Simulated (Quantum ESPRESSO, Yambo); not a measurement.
Related calculations, starting from ZrS2 (1T monolayer).

The cell holds 3 atoms: 1 Zr and 2 S. Its edges and angles: a = 3.689 Å, b = 3.689 Å, c = 16.000 Å, α = 90.0°, β = 90.0°, γ = 120.0°. Vacuum lies along c.

```
Zr S
1.0
     3.68909    0.00000    0.00000
    -1.84454    3.19484    0.00000
     0.00000    0.00000   16.00000
Zr S
1 2
Cartesian
  0.0000 0.0000 8.0000
  0.0000 2.1299 9.4462
  1.8445 1.0649 6.5538
```

The structure was relaxed with PBE. The runs that relaxed it are not among those shown.

Gaps on the mesh. One mesh (6×6×1), Godby-Needs plasmon pole, 100 bands in every cell; biaxial strain per length. Bindings count from the shifted direct gap of the exciton run. Program: Yambo 5.3.0.

| run | strain (%) | PBE gap (eV) | G0W0 gap (eV) |
| --- | --- | --- | --- |
| -2 % | -2 | 0.966 | 2.389 |
| +0 % | 0 | 1.208 | 2.707 |
| +1 % | 1 | 1.317 | 2.848 |
| +2 % | 2 | 1.417 | 2.976 |
| +4 % | 4 | 1.597 | 3.199 |

Fit the last column against the strain by a parabola and predict the withheld run, -1 % (strain = -1). How good is the prediction?

A parabola y = a + b x + c x² by least squares on 5 rows; the slopes between neighbouring rows, +0.1591, +0.1409, +0.1281 and +0.1115 eV per %, show how far the series bends.

G0W0: 2.707 +0.1469 x −0.0060 x² eV, with an r.m.s. residual of 0.000 eV. It predicts 2.554 eV; the run gave 2.554 eV, a miss of +0.000 eV, 0 % of the range of the series. The prediction is good.

At zero strain the slopes are +113 (PBE) and +147 (G0W0) meV per %.

Limits: not at the basis limit; no spin-orbit coupling.

Measured cost of this study's runs, whether or not they are used above (PBE, ZrS2, 3 atoms, cutoff 58 Ry), on shared hosts:

| program | run | k-mesh | bands | hardware | runs | wall time |
| --- | --- | --- | --- | --- | --- | --- |
| Quantum ESPRESSO's pw.x | SCF | 9×9×1 | – | 8 MPI ranks of Arm Neoverse V2 | 5 | 6.7 to 8.1 s each |
| Quantum ESPRESSO's pw.x | states at fixed density | 6×6×1 | 100 | 8 MPI ranks of Arm Neoverse V2 | 6 | 10 to 11 s each |
| Quantum ESPRESSO's pw.x | SCF | 12×12×1 | – | 8 MPI ranks of Arm Neoverse V2 | 1 | 9.8 s |

Each time is that of one step. Some steps read the files of earlier runs, which need not all be listed here.

[Paths, hosts, dates, memory and timing lines, banners, echoed tables and standing remarks are left out of the program output.]

[Logs are printed without paths, hosts, clocks, repeated set-up lines and the standing remarks that a program may print on its own settings, such as how far it seeks lower states.]

[Runs of the session that timed out or met a known fault of the program may be left out.]

[Hosts, paths, dates, database ids (printed as entryN), source tags and the programs' standing remarks are cut or masked in the printed files.]

[This study's Quantum ESPRESSO runs used version 7.5.]
